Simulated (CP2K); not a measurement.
Isocyanoethylene has these distinct C atoms: C1 (bonded to N), C3 (bonded to C, N and H) and C4 (bonded to C and 2 H).

```xyz
7

C     0.2673   -0.1703    2.5037
N     0.1879    0.0876    1.3485
C     0.1161    0.4553    0.0188
C    -0.2174   -0.3944   -0.9601
H     0.3554    1.5028   -0.1669
H    -0.2560   -0.0442   -1.9892
H    -0.4533   -1.4368   -0.7547
```

Their partial C K spectra (CP2K XAS_TDP, all-electron GAPW, PBEh(45%), aug-cc-pVDZ, TDA, GW2X-corrected core level, no relativity) are given in random order, each times the number of alike atoms.

Gaussian full width 0.5 eV, oscillator strength per eV, alike atoms added, rows of zeros left out:

```
E (eV)  curve 1  curve 2  curve 3
286.25    0.000    0.000    0.008
286.50    0.000    0.000    0.053
286.75    0.000    0.000    0.093
287.00    0.000    0.000    0.042
287.25    0.000    0.000    0.005
287.75    0.000    0.006    0.000
288.00    0.008    0.046    0.000
288.25    0.062    0.088    0.000
288.50    0.134    0.043    0.000
288.75    0.146    0.005    0.000
289.00    0.131    0.000    0.000
289.25    0.044    0.000    0.000
289.50    0.004    0.000    0.000
290.25    0.000    0.000    0.003
290.50    0.000    0.000    0.011
290.75    0.000    0.000    0.018
291.00    0.000    0.000    0.029
291.25    0.000    0.003    0.025
291.50    0.000    0.013    0.010
291.75    0.000    0.016    0.014
292.00    0.000    0.005    0.019
292.25    0.000    0.001    0.016
292.50    0.000    0.004    0.009
292.75    0.000    0.021    0.009
293.00    0.000    0.037    0.014
293.25    0.002    0.030    0.021
293.50    0.006    0.020    0.016
293.75    0.007    0.025    0.016
294.00    0.006    0.026    0.019
294.25    0.008    0.024    0.012
294.50    0.016    0.026    0.005
294.75    0.016    0.024    0.004
295.00    0.010    0.016    0.003
295.25    0.005    0.017    0.001
295.50    0.005    0.013    0.003
295.75    0.008    0.008    0.003
296.00    0.009    0.006    0.002
296.25    0.009    0.005    0.003
296.50    0.007    0.006    0.004
296.75    0.010    0.011    0.005
297.00    0.013    0.007    0.003
297.25    0.007    0.004    0.001
297.50    0.002    0.007    0.003
297.75    0.007    0.005    0.010
298.00    0.020    0.007    0.013
298.25    0.018    0.021    0.006
298.50    0.005    0.021    0.001
298.75    0.001    0.011    0.005
299.00    0.004    0.020    0.026
299.25    0.008    0.020    0.049
299.50    0.005    0.017    0.026
299.75    0.003    0.037    0.005
300.00    0.007    0.034    0.007
```

**Question.** Which curve belongs to which atom?

Curve 1: C1 (bonded to N), leading line at 288.50 eV (f = 0.064 an atom), ionisation energy 294.70 eV, term value 6.20 eV. Curve 2: C3 (bonded to C, N and H), leading line at 288.24 eV (f = 0.047 an atom), ionisation energy 294.26 eV, term value 6.02 eV. Curve 3: C4 (bonded to C and 2 H), leading line at 286.73 eV (f = 0.050 an atom), ionisation energy 292.90 eV, term value 6.17 eV. The leading line of an atom is its first one with 35 % of the strongest within 2.5 eV of its lowest line over the strength cut. A line lies at the core ionisation energy, which rises as an atom loses charge to its neighbours or to a π system, less the term value, which is large for a low π* or σ* orbital with weight on that atom.

The run (CP2K, core-level spectrum, PBEh(45%), all-electron, C3H3N, 7 atoms, basis aug-cc-pVDZ) took 20 s on 2 threads of Arm Neoverse V2, shared host.

[Banner, clock and machine lines of the logs are left out without a mark of their own.]

[Logs are printed without paths, hosts, clocks, repeated set-up lines and the standing remarks that a program may print on its own settings, such as how far it seeks lower states.]

[Hosts, paths, dates, database ids (printed as entryN), source tags and the programs' standing remarks are cut or masked in the printed files.]
